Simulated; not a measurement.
# From PBE to G0W0: GaS/GaS/GaS (GaSe type multilayer), part 2 of 3

Aim: the quasiparticle gap of GaS/GaS/GaS (GaSe type multilayer), starting from PBE.

PBE, then G0W0 on it, plane waves, PAW. Known limits of the many-body steps: finite bands, screening cutoff and k mesh; no spin-orbit coupling in G0W0; d shells not analysed; screening cutoff under 40 eV in some runs.

So far. Step 2 (The PBE band structure): Over mesh and path the gap is 1.869 eV, from k = (0.033, 0.033, 0.000) to k = (0.500, 0.000, 0.000). The least direct gap found is 1.975 eV, at k = Γ. On the 6×6×1 mesh alone the same run gives 1.877 eV, so that mesh misses an edge of PBE: 1.877 − 1.869 = +0.008 eV. The program's warnings for this run: xc potential rough in thin density.

### Step 3. One-shot GW

G0W0 replaces the xc potential by a self-energy built once from the orbitals of the start. Levels are corrected in the window of bands that the input names, at points of the mesh.

This step: G0W0 on PBE, plane waves, PAW; PAW set soft_1.

input.yaml

```yaml
crystal:
  lattice:
    - [3.5928531271, 0.0, 0.0]
    - [-1.7964265635, 3.1115020801, 0.0]
    - [0.0, 0.0, 63.4]
  atoms:
    - { symbol: Ga, position: [0.3333333333, 0.6666666667, 0.3974337625] }
    - { symbol: Ga, position: [0.3333333333, 0.6666666667, 0.3587999291] }
    - { symbol: S, position: [0.6666666667, 0.3333333333, 0.4145756687] }
    - { symbol: S, position: [0.6666666667, 0.3333333333, 0.3415912293] }
    - { symbol: Ga, position: [0.6666666667, 0.3333333333, 0.5193081373] }
    - { symbol: Ga, position: [0.6666666667, 0.3333333333, 0.4806918627] }
    - { symbol: S, position: [0.3333333333, 0.6666666667, 0.5364400293] }
    - { symbol: S, position: [0.3333333333, 0.6666666667, 0.4635599707] }
    - { symbol: Ga, position: [0.3333333333, 0.6666666667, 0.6412000709] }
    - { symbol: Ga, position: [0.3333333333, 0.6666666667, 0.6025662375] }
    - { symbol: S, position: [0.6666666667, 0.3333333333, 0.6584087707] }
    - { symbol: S, position: [0.6666666667, 0.3333333333, 0.5854243313] }
  periodic: [true, true, false]
kpoints:
  mp_grid: { grid: [6, 6, 1] }
hamiltonian:
  xc: pbe
  pseudopotentials: { kind: paw, paw: { folder: soft_1 } }
scf:
  occupations: { method: fixed }
  convergence: { dr2_threshold: 1.0e-10 }
gw:
  n_empty_bands: 942
  ecut_chi: 70.0
  qp_bands: [v4, c4]
  qp_kpoints: band_edges
  screening: { model: contour_deformation }
```

Command:

```sh
> dft run input.yaml --threads 3 --pin off --max-ram 92160MiB --backend cuda --events-out ev --progress --plain --runs-dir out --devices 1 --max-vram 13GiB
```

Numbers of over 12 decimals in the logs are rounded to 6 here.

The program printed:

```text
GPUs: using 1 of 1 available (devices: 1).
[...]
GPU FFT provider: cuFFT
GPU libraries: cuBLAS 13.8.2, cuFFT 12.4.0, cuSOLVER 12.3.4
Crystal: 12 atoms, lattice volume = 708.759 Å³
Basis set: ecut = 420 eV, 13639 PW (Γ)
Bands: 69, of which v1, the nominal top of the filled ones, is band 57 counted from 1 (56 counted from 0)
Symmetry: 12 space group operations
[...]
k-points: 7 of 36 (time reversal used)
[...]
GPU buffer pool allocated for 270000 grid points (all kernels)
[...]
SCF iter   1: F=—  HF=-28119.567053 eV  |F-HF|=—  |Δ(HF+E_count)|=         —  Δρ=2.65e-2  dr2=5.64e0  ethr=3.10e-3  ⟨swp⟩=6.7  Hψ=2147  notcnv=0  defer=61
[...]
SCF iter  14: F=-28118.275029 eV  HF=-28118.275029 eV  |F-HF|=2.40e-10  |Δ(HF+E_count)|=  1.93e-10  Δρ=4.15e-8  dr2=3.09e-11  ethr=1.00e-12  ⟨swp⟩=21.1  Hψ=3028  notcnv=0
SCF 1 converged in 14 iterations: F = -28118.275029 eV  dr2 = 3.09e-11
[...]
NSCF: frozen V_eff on 7 k-points
the band table was solved once the SCF had ended and its energy, with any forces and stress, was formed, with the checks that follow a solve (2462 applications of the Hamiltonian). They found nothing against the state; the energy, forces and stress were not computed again (output.eigenvalues in the input reference)
[...]
WARN: eigensolver did not converge (k=0): 2 band(s) unlocked after 6 eigensolves, warm-restarted (20 sweeps on the last) at ethr=1.56e-11 eV (storage-precision floor; scheduled 1.00e-12 eV) (lowest unlocked band 1001, counted from 0; max residual 1.96e-4 eV among the unlocked bands, 1.96e-4 eV over every band; other slots of this pass that fall short are told together in one closing line; warning suppressed until the next SCF loop or pass starts)
G₀W₀ screening: q 1/7
[... further progress lines ...]
SCF converged after 14 iterations
Free energy (F): -28118.275029 eV
[...]
Internal energy: -28118.275029 eV  (E = F + TS)
E sigma→0 (E₀):  -28118.275029 eV
Fermi energy:    -5.804598 eV
[...]
--- Band table (eV; the first three rows and the last of 7) ---
  k-point 0: bands = [... 53 lower, -6.9840, -6.8042, -6.3229, -5.8046, -3.8299, -3.5711, -3.3242, -2.7075, ... 8 higher]
  k-point 1: bands = [... 53 lower, -7.3232, -6.5076, -6.2005, -5.9017, -2.7924, -2.7145, -2.6177, -2.4574, ... 8 higher]
  k-point 2: bands = [... 53 lower, -7.8914, -6.7537, -6.7049, -6.6815, -3.6881, -3.5070, -3.3085, -3.2010, ... 8 higher]
  k-point 6: bands = [... 53 lower, -7.8557, -7.5840, -7.4988, -7.4730, -3.7307, -3.5466, -3.3598, -2.4108, ... 8 higher]
  ° read free of the cell's end (the report's vacuum.weakly_bound_levels)
--- G₀W₀: contour deformation, 6 samples at zero and on the imaginary axis and 2 off it, 36 q-points, 942 empty bands' worth ---
  eigenvalues of the whole cell's RPA ε∞ on this k-mesh (on a slab, of 1 + 4πα/V) = 1.2929, 3.1429, 3.1429; static W/v taken at q = 0 is 0.410286
  band pass: the eigensolver left bands unlocked in 1 slot; of largest residual, k=0: 1 band unlocked, the lowest band 1002 (counted from 1), max residual 1.02e-4 eV over all its bands; `*` marks the rows of those k-points, and any row can be off: every row's sums read bands of every k-point
  gw.qp_kpoints: band_edges: 7 of 7 stored k-points solved, in 1 pass; an edge of the gap read off the rows below is read off those points alone
    ik  band        ε_KS         Σx   Σc(E_QP)       V_xc       Z   E_QP_lin       E_QP  E_QP is
     0    54     -6.9840   -19.2161     2.1124   -16.5629  0.7566    -7.5293    -7.5248  root *
     0    55     -6.8042   -16.3288     1.7835   -13.8675  0.7576    -7.4906    -7.4819  root *
     0    56     -6.3229   -16.5901     1.6023   -14.3722  0.7610    -6.9444    -6.9385  root *
     0    57     -5.8046   -17.0590     1.4717   -15.1047  0.7651    -6.2900    -6.2871  root *
     0    58     -3.8299   -10.3998    -3.5226   -14.6147  0.7876    -3.1321    -3.1377  root *
     0    59     -3.5711   -10.4637    -3.5269   -14.7490  0.7829    -2.8052    -2.8127  root *
     0    60     -3.3242   -10.5440    -3.6717   -14.9958  0.7806    -2.5360    -2.5442  root *
     0    61     -2.7075    -8.5931    -3.9377   -13.2229  0.7896    -2.0085    -2.0155  root *
     1    54     -7.3232   -18.9985     2.1976   -16.2311  0.7547    -7.8982    -7.8929  root
     1    55     -6.5076   -16.5588     1.7230   -14.1886  0.7614    -7.1615    -7.1548  root
     1    56     -6.2005   -16.9082     1.6554   -14.6440  0.7615    -6.8150    -6.8095  root
     1    57     -5.9017   -17.2942     1.6002   -15.1625  0.7640    -6.4369    -6.4332  root
     1    58     -2.7924   -10.6957    -3.7654   -15.2822  0.7756    -1.9611    -1.9713  root
     1    59     -2.7145   -10.4811    -3.7708   -15.0932  0.7740    -1.8618    -1.8732  root
     1    60     -2.6177   -10.4371    -3.8444   -15.1254  0.7737    -1.7624    -1.7739  root
     1    61     -2.4574    -7.7865    -3.9052   -12.3034  0.7850    -1.8396    -1.8457  root
     2    54     -7.8914   -18.7308     2.3683   -15.7462  0.7497    -8.5147    -8.5076  root
     2    55     -6.7537   -16.6321     1.7334   -14.2809  0.7608    -7.3776    -7.3715  root
     2    56     -6.7049   -16.7135     1.7141   -14.3616  0.7595    -7.3493    -7.3426  root
     2    57     -6.6815   -16.7660     1.7148   -14.4280  0.7613    -7.3108    -7.3047  root
     2    58     -3.6881    -7.5842    -3.5024   -11.4904  0.7933    -3.2822    -3.2843  root
     2    59     -3.5070    -7.7953    -3.5039   -11.7573  0.7893    -3.0462    -3.0490  root
     2    60     -3.3085    -8.0750    -3.5637   -12.1173  0.7867    -2.8267    -2.8298  root
     2    61     -3.2010    -9.5772    -3.6711   -14.0023  0.7826    -2.4392    -2.4470  root
     3    54     -7.9556   -17.7815     2.6356   -14.5198  0.7323    -8.5914    -8.5816  root
     3    55     -7.6787   -15.8579     1.8951   -13.2532  0.7540    -8.3988    -8.3884  root
     3    56     -7.4752   -16.0415     1.8145   -13.5237  0.7557    -8.1883    -8.1785  root
     3    57     -7.2975   -16.1783     1.7567   -13.7584  0.7602    -7.9680    -7.9606  root
     3    58     -3.9276    -8.1714    -3.3442   -11.8700  0.7913    -3.5718    -3.5733  root
     3    59     -3.8014    -8.6665    -3.4330   -12.6263  0.7898    -3.2713    -3.2747  root
     3    60     -3.6870    -8.9588    -3.4460   -12.9806  0.7861    -3.1070    -3.1113  root
     3    61     -3.6054    -8.5655    -3.4581   -12.5029  0.7878    -3.1233    -3.1262  root
     4    54     -8.0022   -18.0627     2.6255   -14.7901  0.7327    -8.6585    -8.6493  root
     4    55     -6.4856   -16.8182     1.6970   -14.5035  0.7624    -7.1091    -7.1033  root
     4    56     -6.4084   -16.9887     1.7008   -14.6707  0.7605    -7.0315    -7.0256  root
     4    57     -6.3597   -17.1023     1.7156   -14.8023  0.7618    -6.9492    -6.9442  root
     4    58     -2.6072    -8.1103    -3.6865   -12.2967  0.7816    -2.1034    -2.1073  root
     4    59     -2.5207    -8.3095    -3.6906   -12.5495  0.7781    -1.9663    -1.9714  root
     4    60     -2.4327    -8.4846    -3.7328   -12.7655  0.7768    -1.8794    -1.8847  root
     4    61     -2.3581   -10.6469    -3.9032   -15.4507  0.7683    -1.4432    -1.4575  root
     5    54     -7.8002   -18.0742     2.6288   -14.8198  0.7346    -8.4349    -8.4258  root
     5    55     -7.3686   -16.2438     1.8583   -13.7053  0.7571    -8.0578    -8.0488  root
     5    56     -7.1940   -16.3763     1.7776   -13.9193  0.7580    -7.8817    -7.8733  root
     5    57     -7.0403   -16.5124     1.7318   -14.1402  0.7618    -7.6875    -7.6807  root
     5    58     -3.2322    -8.2243    -3.4278   -12.0298  0.7846    -2.8526    -2.8545  root
     5    59     -3.1731    -8.2676    -3.4104   -12.0913  0.7820    -2.7573    -2.7598  root
     5    60     -3.1391    -8.2461    -3.4332   -12.0749  0.7828    -2.7414    -2.7436  root
     5    61     -2.8434    -9.8530    -3.7125   -14.3569  0.7790    -2.0429    -2.0521  root
     6    54     -7.8557   -18.0061     2.6714   -14.6641  0.7293    -8.5378    -8.5263  root
     6    55     -7.5840   -16.0037     1.7380   -13.5577  0.7613    -8.3010    -8.2920  root
     6    56     -7.4988   -16.5466     1.8922   -13.9825  0.7575    -8.1789    -8.1707  root
     6    57     -7.4730   -16.6290     1.9122   -14.0665  0.7590    -8.1307    -8.1234  root
     6    58     -3.7307    -7.0930    -3.3364   -10.7194  0.7921    -3.4397    -3.4407  root
     6    59     -3.5466    -7.3211    -3.3506   -11.0087  0.7879    -3.2080    -3.2095  root
     6    60     -3.3598    -7.6111    -3.4186   -11.3723  0.7859    -3.0155    -3.0171  root
     6    61     -2.4108    -9.8635    -3.8543   -14.5706  0.7739    -1.5458    -1.5581  root
```

Wall time 96 s (1 × NVIDIA H100 80GB HBM3 (shared by 6 runs) with 3 threads of AMD EPYC 7R13 (Zen 3), shared host); peak memory 4.1 GiB; 2.5 min of CPU time.

Numbers from this step:

| Quantity | Value |
| --- | --- |
| bands summed | 999 |
| plane waves in the screening matrix | 1029 |
| q-points in the mesh | 36 |
| G0W0 gap over the corrected points | 2.714 eV |
| k of the valence top | 0, 0, 0 |
| k of the conduction bottom | 0, -0.5, 0 |
| starting gap on the mesh | 1.877 eV |
| Z at the valence top | 0.7651 |
| Z at the conduction bottom | 0.7913 |
| least direct G0W0 gap over the corrected points | 3.149 eV |

Over all 7 irreducible mesh points the G0W0 gap is 2.714 eV, from k = Γ to k = (0.000, -0.500, 0.000). The PBE gap of this run on the mesh is 1.877 eV. The two states that bound the G0W0 gap lie that far apart at the start, so the correction of the gap is 2.714 − 1.877 = +0.837 eV. The program's warnings for this run: eigensolver not converged.

Labels follow the order of the start: v1 is the top filled band, c1 the lowest empty one; levels that stay degenerate share a row, the window can cut a multiplet, doubted levels are not marked in this list, bands outside the window were not corrected, and the list may be a part of the corrected levels. Levels before and after the correction, in eV, zero at the valence-band top of each column:

```csv
,conduction bottom,valence top
Kohn-Sham,1.88,0.00
G0W0,2.71,0.00
```

```csv
,level,occupation,energy (eV)
Kohn-Sham,Γ v3,2,-1.000
Kohn-Sham,Γ v2,2,-0.518
Kohn-Sham,Γ v1,2,0.000
Kohn-Sham,Γ c1,0,1.975
Kohn-Sham,Γ c2,0,2.233
Kohn-Sham,Γ c3,0,2.480
Kohn-Sham,(0 -0.5 0) v3,2,-1.874
Kohn-Sham,(0 -0.5 0) v2,2,-1.671
Kohn-Sham,(0 -0.5 0) v1,2,-1.493
Kohn-Sham,(0 -0.5 0) c1,0,1.877
Kohn-Sham,(0 -0.5 0) c2,0,2.003
Kohn-Sham,(0 -0.5 0) c3,0,2.118
G0W0,Γ v3,2,-1.195
G0W0,Γ v2,2,-0.651
G0W0,Γ v1,2,0.000
G0W0,Γ c1,0,3.149
G0W0,Γ c2,0,3.474
G0W0,Γ c3,0,3.743
G0W0,(0 -0.5 0) v3,2,-2.101
G0W0,(0 -0.5 0) v2,2,-1.891
G0W0,(0 -0.5 0) v1,2,-1.673
G0W0,(0 -0.5 0) c1,0,2.714
G0W0,(0 -0.5 0) c2,0,3.012
G0W0,(0 -0.5 0) c3,0,3.176
```

The parts of the quasiparticle energy for the two states that bound the G0W0 gap, in eV on the run's own scale (QP = start + Σx + Σc − Vxc, with Σc at the quasiparticle energy):

```csv
edge,k,band,start,Σx,Σc,Vxc,Z,QP
valence top,Γ,57,−5.805,−17.059,1.472,−15.105,0.765,−6.287
conduction bottom,"(0.000, -0.500, 0.000)",58,−3.928,−8.171,−3.344,−11.870,0.791,−3.573
```

(Part 2 of 3 ends here.)

[Paths, hosts, dates, memory and timing lines, banners, echoed tables and standing remarks are left out of the program output.]

[Logs are printed without paths, hosts, clocks, repeated set-up lines and the standing remarks that a program may print on its own settings, such as how far it seeks lower states.]

[Runs of the session that timed out or met a known fault of the program may be left out.]

[Cells called generated may have been cut or substituted from an entry of the Crystallography Open Database or the Materials Project.]

[Hosts, paths, dates, database ids (printed as entryN), source tags and the programs' standing remarks are cut or masked in the printed files.]
